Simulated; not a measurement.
# Amorphous Si: valence band and core levels, part 5 of 7

Aim: make a small model of amorphous Si and see how disorder spreads its core levels and valence spectrum.

DFT, PBE, plane-wave PAW, default files, scalar-relativistic.

So far. Step 5 (Dynamics at 300 K): Beyond half the shortest lattice vector, 4.5 Å, g(r) counts periodic images.

## (6) Relaxing the atoms

The quenched cell is relaxed to a local minimum.

input.yaml reads:

```yaml
crystal:
  lattice:
    - [9.030263927, 0.0, 0.0]
    - [0.0, 9.030263927, 0.0]
    - [0.0, 0.0, 9.030263927]
  atoms:
    - { symbol: Si, position: [-0.1804692597, 0.1006598461, 1.0411341669] }
    - { symbol: Si, position: [0.5165744383, 0.1026318522, 0.7502280417] }
    - { symbol: Si, position: [0.5987017855, 0.3542214521, 0.614732055] }
    - { symbol: Si, position: [0.201508832, 0.3747329721, 0.8351018436] }
    - { symbol: Si, position: [0.5072206227, 0.4192240941, 0.8706904026] }
    - { symbol: Si, position: [0.9402589739, 0.3050665648, -0.3454143927] }
    - { symbol: Si, position: [1.1095982081, -0.0138514143, 0.3417586453] }
    - { symbol: Si, position: [0.7472345745, 0.5356683567, 0.1525824695] }
    - { symbol: Si, position: [0.7906626205, 0.0588977484, 0.7573479596] }
    - { symbol: Si, position: [0.7441351058, 0.2171856551, 0.2799816196] }
    - { symbol: Si, position: [0.1879200893, 0.6955579207, 0.7332344831] }
    - { symbol: Si, position: [0.4147928434, 0.849273455, 0.691067103] }
    - { symbol: Si, position: [0.9236477767, 0.7445653981, 0.4091220295] }
    - { symbol: Si, position: [0.3440835133, 0.8640727406, 0.4126813244] }
    - { symbol: Si, position: [0.0770305451, 0.4630100942, 0.2899888737] }
    - { symbol: Si, position: [0.4829075999, 0.5696950043, 0.2436900285] }
    - { symbol: Si, position: [0.5274908215, 0.8000046456, 1.0934692968] }
    - { symbol: Si, position: [0.6565377474, -0.1037208381, 0.3982902535] }
    - { symbol: Si, position: [0.549746192, 1.0765664327, 0.0486378887] }
    - { symbol: Si, position: [0.5059559172, 0.1342995907, 0.457017319] }
    - { symbol: Si, position: [0.3007500489, 0.1401604112, 0.9429457914] }
    - { symbol: Si, position: [0.2433864867, 0.2426107055, 0.3981543825] }
    - { symbol: Si, position: [0.567656194, 0.663802734, 0.4976453774] }
    - { symbol: Si, position: [0.8740461869, 0.8009950701, 0.7027051762] }
    - { symbol: Si, position: [0.2480758274, 0.6168215338, 1.4139429455] }
    - { symbol: Si, position: [0.8111629296, 0.3677711477, -0.0836203836] }
    - { symbol: Si, position: [0.8365925454, 0.4441854985, 0.4124918106] }
    - { symbol: Si, position: [0.3204790275, 0.4081900187, 0.597029345] }
    - { symbol: Si, position: [1.0043082926, -0.2348235993, -0.0682333918] }
    - { symbol: Si, position: [-0.1271984811, 1.0574851645, 0.4675831519] }
    - { symbol: Si, position: [0.5731835877, 0.6944500616, 0.8210711278] }
    - { symbol: Si, position: [0.0728162377, 0.0059991478, 0.0620446299] }
    - { symbol: Si, position: [0.7953993239, 0.5441374328, 0.7130902409] }
    - { symbol: Si, position: [0.0419820616, 0.477640585, 1.0152700284] }
    - { symbol: Si, position: [0.8137988004, -0.1974243197, 0.1559079569] }
    - { symbol: Si, position: [0.4551467734, 0.2797179969, 0.210225414] }
kpoints:
  mp_grid: { grid: [2, 2, 2] }
scf:
  occupations: { method: fermi_dirac, width: 0.03 }
  n_extra_bands: 26
hamiltonian:
  xc: pbe
  pseudopotentials: { kind: paw }
output:
  forces: true
relax:
  f_tol: 0.05
  max_steps: 60
```

Run with:

```
$ dft run input.yaml --threads 3 --pin off --max-ram 8192MiB --backend cpu --events-out ev --progress --plain --runs-dir out
```

Numbers of over 12 decimals in the logs are rounded to 6 here.

The program printed:

```text
[...]
Crystal: 36 atoms, lattice volume = 736.379 Å³
Basis set: ecut = 420 eV, 14363 PW (Γ), exchange–correlation on 128×128×128 points (8 copies of the dense FFT grid, shifted against one another)
Bands: 98, of which v1, the nominal top of the filled ones, is band 72 counted from 1 (71 counted from 0)
Symmetry: 1 space group operations
[...]
k-points: 8
[...]
- { symbol: Si, position: [0.547121, 0.400169, 0.916108] }
    - { symbol: Si, position: [0.876945, 0.395491, -0.310381] }
    - { symbol: Si, position: [1.143080, 0.00471699, 0.334862] }
    - { symbol: Si, position: [0.753661, 0.505649, 0.221515] }
[...]
- { symbol: Si, position: [0.760568, 0.639975, 0.694373] }
    - { symbol: Si, position: [0.031894, 0.540610, 0.999293] }
    - { symbol: Si, position: [0.798806, -0.214638, 0.175251] }
    - { symbol: Si, position: [0.415716, 0.234817, 0.088951] }
[key lines of the parts left out:]
SCF converged after 7 iterations
Free energy (F): -22876.300166 eV
Fermi energy:    6.111034 eV
```

Run time: 4.2 min. Hardware: 3 threads of Intel Xeon at 2.80GHz (Skylake/Cascade Lake), shared host; peak memory 1.9 GiB; 12 min of CPU time.

The steps of the relaxation (22 of 37):

| step | energy less that of the first step (eV) | largest force component (eV/Å) |
| --- | --- | --- |
| 1 | 0.0000 | 1.2421 |
| 3 | -2.3553 | 0.4020 |
| 4 | -2.8391 | 0.3017 |
| 6 | -3.5820 | 0.3151 |
| 8 | -4.5633 | 0.4574 |
| 10 | -5.6021 | 0.7249 |
| 11 | -5.9541 | 0.6620 |
| 13 | -6.5400 | 0.3424 |
| 15 | -6.8523 | 0.2157 |
| 16 | -6.9119 | 0.1398 |
| 18 | -6.9417 | 0.0935 |
| 20 | -7.0909 | 0.5593 |
| 22 | -7.3590 | 0.6002 |
| 23 | -7.5011 | 0.3762 |
| 25 | -7.6080 | 0.1706 |
| 27 | -7.6298 | 0.0671 |
| 28 | -7.6340 | 0.0417 |
| 30 | -7.6501 | 0.1502 |
| 32 | -7.7427 | 0.3210 |
| 34 | -7.8955 | 0.3395 |
| 35 | -7.9329 | 0.1521 |
| 37 | -7.9555 | 0.0444 |

The atoms that moved most (Å):

| atom | dx | dy | dz | length |
| --- | --- | --- | --- | --- |
| Si14 | -1.780 | -1.062 | -0.052 | 2.074 |
| Si21 | -1.087 | 0.966 | 0.320 | 1.489 |
| Si4 | -0.701 | 0.780 | -0.702 | 1.262 |
| Si36 | -0.356 | -0.405 | -1.095 | 1.221 |
| Si3 | -0.852 | -0.642 | 0.554 | 1.202 |
| Si15 | 0.392 | -0.590 | -0.833 | 1.093 |
| Si22 | 0.824 | -0.478 | -0.432 | 1.046 |
| Si6 | -0.572 | 0.817 | 0.316 | 1.046 |

This step gave:

- free energy: -22876.3002 eV
- energy at zero smearing: -22876.2881 eV
- smearing term TS: 0.02408 eV
- Fermi energy: 6.111 eV

The relaxation ends 221 meV an atom lower, with a largest force component of 0.044 eV/Å.

## (7) Valence states

The base run gives the projected DOS, from which the spectra are built.

input.yaml reads:

```yaml
crystal:
  lattice:
    - [9.030263927, 0.0, 0.0]
    - [0.0, 9.030263927, 0.0]
    - [0.0, 0.0, 9.030263927]
  atoms:
    - { symbol: Si, position: [-0.1873242033, 0.1419061246, 1.0715906476] }
    - { symbol: Si, position: [0.5541087922, 0.0342201574, 0.753449702] }
    - { symbol: Si, position: [0.5043789494, 0.2831680594, 0.6760801861] }
    - { symbol: Si, position: [0.1238579393, 0.4610658541, 0.7574066074] }
    - { symbol: Si, position: [0.5471212245, 0.4001690998, 0.9161079636] }
    - { symbol: Si, position: [0.876944666, 0.3954907313, -0.310381137] }
    - { symbol: Si, position: [1.1430802851, 0.0047169898, 0.334861762] }
    - { symbol: Si, position: [0.7536605854, 0.5056487545, 0.2215147609] }
    - { symbol: Si, position: [0.8236189592, 0.0827379137, 0.7095858469] }
    - { symbol: Si, position: [0.7689187505, 0.2348335414, 0.3111657034] }
    - { symbol: Si, position: [0.16096554, 0.7297298611, 0.6671716054] }
    - { symbol: Si, position: [0.4165985655, 0.8070086626, 0.6981669996] }
    - { symbol: Si, position: [0.8931641168, 0.6728728119, 0.4058045049] }
    - { symbol: Si, position: [0.1469269227, 0.7464704703, 0.4068855031] }
    - { symbol: Si, position: [0.120436921, 0.3976688121, 0.197796952] }
    - { symbol: Si, position: [0.5222114175, 0.613018818, 0.2923107454] }
    - { symbol: Si, position: [0.5549059555, 0.781188471, 1.091044941] }
    - { symbol: Si, position: [0.7270620269, -0.0805357944, 0.396156954] }
    - { symbol: Si, position: [0.5748214615, 1.0358279646, 0.0180796756] }
    - { symbol: Si, position: [0.5717081624, 0.1478472058, 0.4535404339] }
    - { symbol: Si, position: [0.1804183328, 0.2471594877, 0.9784194875] }
    - { symbol: Si, position: [0.3345955998, 0.1896730173, 0.350281145] }
    - { symbol: Si, position: [0.5916413475, 0.73061029, 0.5152927629] }
    - { symbol: Si, position: [0.930414203, 0.8368891948, 0.752278375] }
    - { symbol: Si, position: [0.2877267016, 0.529333503, 1.3502334591] }
    - { symbol: Si, position: [0.8041741979, 0.3889831359, -0.0245163532] }
    - { symbol: Si, position: [0.946265714, 0.4077675266, 0.412799452] }
    - { symbol: Si, position: [0.2824148469, 0.3625356118, 0.5552163298] }
    - { symbol: Si, position: [0.9859635322, -0.1980099909, 0.0008942456] }
    - { symbol: Si, position: [-0.0778048933, 1.075165132, 0.4636491607] }
    - { symbol: Si, position: [0.5511554352, 0.6546083659, 0.8666035828] }
    - { symbol: Si, position: [0.0560078519, 0.0389471878, 0.0862363231] }
    - { symbol: Si, position: [0.7605683041, 0.6399751671, 0.6943725451] }
    - { symbol: Si, position: [0.0318943214, 0.5406097867, 0.999292966] }
    - { symbol: Si, position: [0.7988060367, -0.2146380815, 0.17525058] }
    - { symbol: Si, position: [0.4157162203, 0.2348173172, 0.0889505953] }
kpoints:
  mp_grid: { grid: [2, 2, 2] }
scf:
  occupations: { method: fermi_dirac, width: 0.03 }
  n_extra_bands: 36
hamiltonian:
  xc: pbe
  pseudopotentials: { kind: paw }
output:
  forces: true
  stress: true
  efg: { contact_densities: true }
  dos:
    projected:
      site_lists:
        Si: [0, 1, 2, 3, 4, 5, 6, 7, 8, 9, 10, 11, 12, 13, 14, 15, 16, 17, 18, 19, 20, 21, 22, 23, 24, 25, 26, 27, 28, 29, 30, 31, 32, 33, 34, 35]
    de: 0.05
    e_range: [-30, 12]
    method: { smearing: { sigma: 0.15, scheme: gaussian } }
  write_density: true
  write_potential: true
  elf: true
  volumetric_format: npy
```

The program printed:

```text
[...]
Crystal: 36 atoms, lattice volume = 736.379 Å³
Basis set: ecut = 420 eV, 14363 PW (Γ), exchange–correlation on 128×128×128 points (8 copies of the dense FFT grid, shifted against one another)
Bands: 108, of which v1, the nominal top of the filled ones, is band 72 counted from 1 (71 counted from 0)
Symmetry: 1 space group operations
[...]
k-points: 8
[...]
SCF iter   1: F=—  HF=-22876.316635 eV  |F-HF|=—  |Δ(HF+E_count)|=         —  Δρ=2.99e-3  dr2=1.40e-1  ethr=1.77e-3  ⟨swp⟩=6.6  Hψ=4240  notcnv=0  defer=111
[...]
SCF iter   9: F=-22876.300166 eV  HF=-22876.300166 eV  |F-HF|=5.46e-9  |Δ(HF+E_count)|=   1.00e-7  Δρ=8.65e-7  dr2=2.00e-8  ethr=6.94e-11  ⟨swp⟩=21.1  Hψ=7692  notcnv=0
SCF 1 converged in 9 iterations: F = -22876.300166 eV  dr2 = 2.00e-8
[...]
SCF converged after 9 iterations
Free energy (F): -22876.300166 eV
[...]
Internal energy: -22876.276084 eV  (E = F + TS)
E sigma→0 (E₀):  -22876.288125 eV
Entropy (-TS):   -0.024082 eV (-0.669 meV/atom)
Fermi energy:    6.111039 eV
[...]
--- Forces (eV/Å), atoms counted from 1 ---
  atom   1  Si     0.00999040    -0.01020462     0.00169662
  atom   2  Si     0.00251635     0.00148819     0.01130907
  atom   3  Si    -0.00131335    -0.00117668    -0.00388739
  atom   4  Si    -0.00121670    -0.04314037     0.04437075
  atom   5  Si    -0.00041157    -0.00299536     0.00068432
  atom   6  Si    -0.00502276     0.00421432     0.00904878
  atom   7  Si     0.00625954    -0.00880140    -0.00710198
  atom   8  Si    -0.00602241    -0.01161779    -0.01379906
  atom   9  Si    -0.01415995     0.01841313    -0.00226547
  atom  10  Si    -0.00409748     0.00041205    -0.00981721
  atom  11  Si     0.01539142     0.03429674    -0.01033586
  atom  12  Si    -0.00149434    -0.01333063    -0.00221544
  atom  13  Si     0.01798347    -0.01351855    -0.00146623
  atom  14  Si    -0.01223345    -0.02267278    -0.00681018
  atom  15  Si     0.01707647    -0.00616978     0.00886189
  atom  16  Si    -0.01268685    -0.01334524    -0.00699760
  atom  17  Si    -0.00481549    -0.00350208     0.00911534
  atom  18  Si    -0.01420843     0.00541396    -0.00685376
  atom  19  Si     0.01350191     0.00243067     0.00631438
  atom  20  Si     0.01872180    -0.01121495    -0.00689257
  atom  21  Si    -0.00569641     0.02052811    -0.00866998
  atom  22  Si    -0.02622931     0.01888579    -0.00829237
  atom  23  Si    -0.01485550     0.00884064    -0.00592634
  atom  24  Si     0.01861885    -0.02024274    -0.00486036
  atom  25  Si    -0.01005692     0.02718124    -0.00122078
  atom  26  Si     0.01351497     0.00286014     0.02329176
  atom  27  Si     0.02231262    -0.00476767    -0.00013492
  atom  28  Si     0.00099148    -0.00588152    -0.01451818
  atom  29  Si     0.00189913     0.00330467    -0.00322584
  atom  30  Si     0.01433544    -0.00304088    -0.00792614
  atom  31  Si     0.00782334     0.01792626     0.00959271
  atom  32  Si    -0.00966669    -0.00036797     0.00085654
  atom  33  Si    -0.00596693     0.00216517    -0.00002021
  atom  34  Si    -0.03141174     0.01449655     0.00847252
  atom  35  Si     0.01039248     0.02615048     0.00424710
  atom  36  Si    -0.00975574    -0.01303710    -0.00464083
  max |Σ_I F_I| component: 2.00e-5 eV/Å
--- Stress (GPa, compression-positive) ---
       -0.259961      -0.264432       0.875509
       -0.264432      -1.592827       0.961535
        0.875509       0.961535      -1.030298
  P = ⅓ Tr σ = -0.9610 GPa (-9.610 kbar)
--- PAW observables at the nuclei: V_zz in 10²¹ V/m², potentials from the cell's mean, atoms counted from 1 ---
  atom   1  Si V_zz =    -1.430559   η = 0.2208   by run symmetry: allowed
            electrostatic potential = -1358.035414 V   contact ρ = 12812.388641 e/Å³
  atom   2  Si V_zz =    +1.924991   η = 0.3314   by run symmetry: allowed
            electrostatic potential = -1357.630773 V   contact ρ = 12813.386252 e/Å³
  atom   3  Si V_zz =    +2.084986   η = 0.7817   by run symmetry: allowed
            electrostatic potential = -1357.852220 V   contact ρ = 12813.626796 e/Å³
  atom   4  Si V_zz =    +3.453971   η = 0.3149   by run symmetry: allowed
            electrostatic potential = -1357.595965 V   contact ρ = 12814.023717 e/Å³
  atom   5  Si V_zz =    -1.986074   η = 0.4514   by run symmetry: allowed
            electrostatic potential = -1357.664823 V   contact ρ = 12813.616582 e/Å³
  atom   6  Si V_zz =    -2.821761   η = 0.5123   by run symmetry: allowed
            electrostatic potential = -1357.551308 V   contact ρ = 12816.582129 e/Å³
  atom   7  Si V_zz =    +1.363666   η = 0.7642   by run symmetry: allowed
            electrostatic potential = -1357.659685 V   contact ρ = 12812.868393 e/Å³
  atom   8  Si V_zz =    -2.846292   η = 0.5829   by run symmetry: allowed
            electrostatic potential = -1357.290643 V   contact ρ = 12815.525694 e/Å³
  atom   9  Si V_zz =    +2.289575   η = 0.9652   by run symmetry: allowed
            electrostatic potential = -1357.485711 V   contact ρ = 12816.861177 e/Å³
  atom  10  Si V_zz =    +3.077052   η = 0.8179   by run symmetry: allowed
            electrostatic potential = -1358.034255 V   contact ρ = 12813.313049 e/Å³
  atom  11  Si V_zz =    +2.035692   η = 0.8568   by run symmetry: allowed
            electrostatic potential = -1357.826086 V   contact ρ = 12813.950895 e/Å³
  atom  12  Si V_zz =    -1.130044   η = 0.9338   by run symmetry: allowed
            electrostatic potential = -1357.918402 V   contact ρ = 12812.776985 e/Å³
  atom  13  Si V_zz =    +3.485356   η = 0.3565   by run symmetry: allowed
            electrostatic potential = -1357.608277 V   contact ρ = 12816.199090 e/Å³
  atom  14  Si V_zz =    +1.844224   η = 0.5764   by run symmetry: allowed
            electrostatic potential = -1358.023889 V   contact ρ = 12812.844399 e/Å³
  atom  15  Si V_zz =    +1.594818   η = 0.9551   by run symmetry: allowed
            electrostatic potential = -1357.917946 V   contact ρ = 12813.274659 e/Å³
  atom  16  Si V_zz =    +2.368223   η = 0.7750   by run symmetry: allowed
            electrostatic potential = -1357.953202 V   contact ρ = 12812.515511 e/Å³
  atom  17  Si V_zz =    +1.659496   η = 0.3139   by run symmetry: allowed
            electrostatic potential = -1358.089985 V   contact ρ = 12812.508533 e/Å³
  atom  18  Si V_zz =    -3.383522   η = 0.3360   by run symmetry: allowed
            electrostatic potential = -1357.913653 V   contact ρ = 12814.575043 e/Å³
  atom  19  Si V_zz =    -1.858370   η = 0.4804   by run symmetry: allowed
            electrostatic potential = -1357.963707 V   contact ρ = 12813.161021 e/Å³
  atom  20  Si V_zz =    -2.344358   η = 0.6238   by run symmetry: allowed
            electrostatic potential = -1357.944065 V   contact ρ = 12814.635160 e/Å³
  atom  21  Si V_zz =    -2.527799   η = 0.6856   by run symmetry: allowed
            electrostatic potential = -1357.957881 V   contact ρ = 12816.251337 e/Å³
  atom  22  Si V_zz =    -2.002589   η = 0.7604   by run symmetry: allowed
            electrostatic potential = -1357.692799 V   contact ρ = 12813.338807 e/Å³
  atom  23  Si V_zz =    -1.722777   η = 0.1800   by run symmetry: allowed
            electrostatic potential = -1358.116752 V   contact ρ = 12812.993579 e/Å³
  atom  24  Si V_zz =    -1.381888   η = 0.3827   by run symmetry: allowed
            electrostatic potential = -1357.999165 V   contact ρ = 12813.028110 e/Å³
  atom  25  Si V_zz =    -1.611104   η = 0.5615   by run symmetry: allowed
            electrostatic potential = -1358.041769 V   contact ρ = 12812.658871 e/Å³
  atom  26  Si V_zz =    +2.325227   η = 0.6249   by run symmetry: allowed
            electrostatic potential = -1357.770695 V   contact ρ = 12813.162674 e/Å³
  atom  27  Si V_zz =    +2.511781   η = 0.7881   by run symmetry: allowed
            electrostatic potential = -1357.410252 V   contact ρ = 12815.738381 e/Å³
  atom  28  Si V_zz =    -1.604548   η = 0.6733   by run symmetry: allowed
            electrostatic potential = -1357.869095 V   contact ρ = 12814.129971 e/Å³
  atom  29  Si V_zz =    +2.183755   η = 0.3818   by run symmetry: allowed
            electrostatic potential = -1358.244806 V   contact ρ = 12812.083208 e/Å³
  atom  30  Si V_zz =    +3.039829   η = 0.3801   by run symmetry: allowed
            electrostatic potential = -1357.907846 V   contact ρ = 12813.977680 e/Å³
  atom  31  Si V_zz =    +1.836592   η = 0.0642   by run symmetry: allowed
            electrostatic potential = -1358.211001 V   contact ρ = 12812.366525 e/Å³
  atom  32  Si V_zz =    +1.706985   η = 0.4615   by run symmetry: allowed
            electrostatic potential = -1357.875508 V   contact ρ = 12813.302132 e/Å³
  atom  33  Si V_zz =    -1.743864   η = 0.8479   by run symmetry: allowed
            electrostatic potential = -1357.936865 V   contact ρ = 12813.459260 e/Å³
  atom  34  Si V_zz =    +3.724720   η = 0.9026   by run symmetry: allowed
            electrostatic potential = -1357.677961 V   contact ρ = 12815.668168 e/Å³
  atom  35  Si V_zz =    +4.285306   η = 0.5720   by run symmetry: allowed
            electrostatic potential = -1357.998391 V   contact ρ = 12813.255642 e/Å³
  atom  36  Si V_zz =    -1.898518   η = 0.8589   by run symmetry: allowed
            electrostatic potential = -1357.759631 V   contact ρ = 12813.362011 e/Å³
--- Band table (eV; the first three rows and the last of 8) ---
  k-point 0: bands = [... 68 lower, 5.2836, 5.4422, 5.5828, 6.0159, 6.2221, 6.3991, 6.5283, 6.7957, ... 32 higher]
  k-point 1: bands = [... 68 lower, 5.4503, 5.6056, 5.7012, 6.0779, 6.1460, 6.3533, 6.7805, 6.9218, ... 32 higher]
  k-point 2: bands = [... 68 lower, 5.4998, 5.7188, 5.8101, 5.8507, 6.2438, 6.6649, 6.9317, 6.9989, ... 32 higher]
  k-point 7: bands = [... 68 lower, 5.3955, 5.5608, 5.7375, 6.0701, 6.2418, 6.5068, 6.7533, 6.8055, ... 32 higher]
```

Wall time 21 s (3 threads); peak memory 1.9 GiB; 58 s of CPU time.

Numbers from this step:

```yaml
pressure: -0.9610 GPa
zero_of_energy: Fermi level
share_of_occupied_states_in_no_projected_shell: 0.0127 of the occupied states in the window
dos_at_the_fermi_level: 8.060 states/eV/cell
```

The DOS has structure finer than the step of the table below, so its rows give means over 0.5 eV, whole bins alone (the curve runs from -14.4 to 3.62 eV). Peaks (eV: height): total -6.47: 14.0, -4.67: 14.6, -2.98: 19.9, -1.88: 22.7, -1.18: 21.5, 1.73: 22.0, 3.52: 23.8; Si 3p -6.47: 7.26, -4.67: 10.8, -2.98: 17.7, -1.88: 20.4, -1.18: 19.3, 1.73: 14.2, 3.52: 15.1; Si 3s -10.47: 7.86, -9.78: 6.39, -8.97: 8.69, -7.78: 6.16, -6.47: 6.61, 1.73: 4.80.

Table of DOS by E, zero at the Fermi level; means over each step; values in states/eV/cell:

| E (eV) | total | Si 3p | Si 3s |
| --- | --- | --- | --- |
| -13.5 | 0 | 0 | 0 |
| -13.0 | 0.00876 | 6.8e-4 | 0.00803 |
| -12.5 | 1.65 | 0.282 | 1.36 |
| -12.0 | 3.78 | 0.985 | 2.77 |
| -11.5 | 3.97 | 1.04 | 2.91 |
| -11.0 | 7.00 | 2.23 | 4.74 |
| -10.5 | 10.4 | 3.59 | 6.80 |
| -10.0 | 7.39 | 2.65 | 4.71 |
| -9.5 | 8.11 | 2.94 | 5.13 |
| -9.0 | 12.1 | 4.41 | 7.63 |
| -8.5 | 11.7 | 4.37 | 7.30 |
| -8.0 | 8.58 | 3.58 | 4.95 |
| -7.5 | 8.52 | 3.74 | 4.72 |
| -7.0 | 8.70 | 4.12 | 4.52 |
| -6.5 | 12.1 | 6.29 | 5.71 |
| -6.0 | 10.1 | 5.45 | 4.56 |
| -5.5 | 8.51 | 5.14 | 3.30 |
| -5.0 | 10.9 | 7.38 | 3.42 |
| -4.5 | 12.2 | 9.36 | 2.70 |
| -4.0 | 15.4 | 12.8 | 2.45 |
| -3.5 | 17.1 | 14.9 | 2.03 |
| -3.0 | 18.4 | 16.2 | 1.86 |
| -2.5 | 17.9 | 15.9 | 1.70 |
| -2.0 | 19.7 | 17.7 | 1.69 |
| -1.5 | 19.3 | 17.2 | 1.63 |
| -1.0 | 18.0 | 16.0 | 1.54 |
| -0.5 | 12.1 | 10.2 | 1.52 |
| 0.0 | 8.28 | 6.42 | 1.46 |
| 0.5 | 9.12 | 6.35 | 2.09 |
| 1.0 | 13.0 | 8.85 | 2.91 |
| 1.5 | 19.1 | 12.8 | 4.02 |
| 2.0 | 18.7 | 12.1 | 3.78 |
| 2.5 | 20.9 | 13.6 | 3.74 |
| 3.0 | 21.1 | 13.4 | 3.39 |

(Continued in part 6 of 7.)

[Logs are printed without paths, hosts, clocks, repeated set-up lines and the standing remarks that a program may print on its own settings, such as how far it seeks lower states.]

[Hosts, paths, dates, database ids (printed as entryN), source tags and the programs' standing remarks are cut or masked in the printed files.]

[Maps of the electrostatic potential energy from the program leave out the sawtooth potential of an applied field or a dipole correction, so their vacuum need not be flat; work functions include it.]
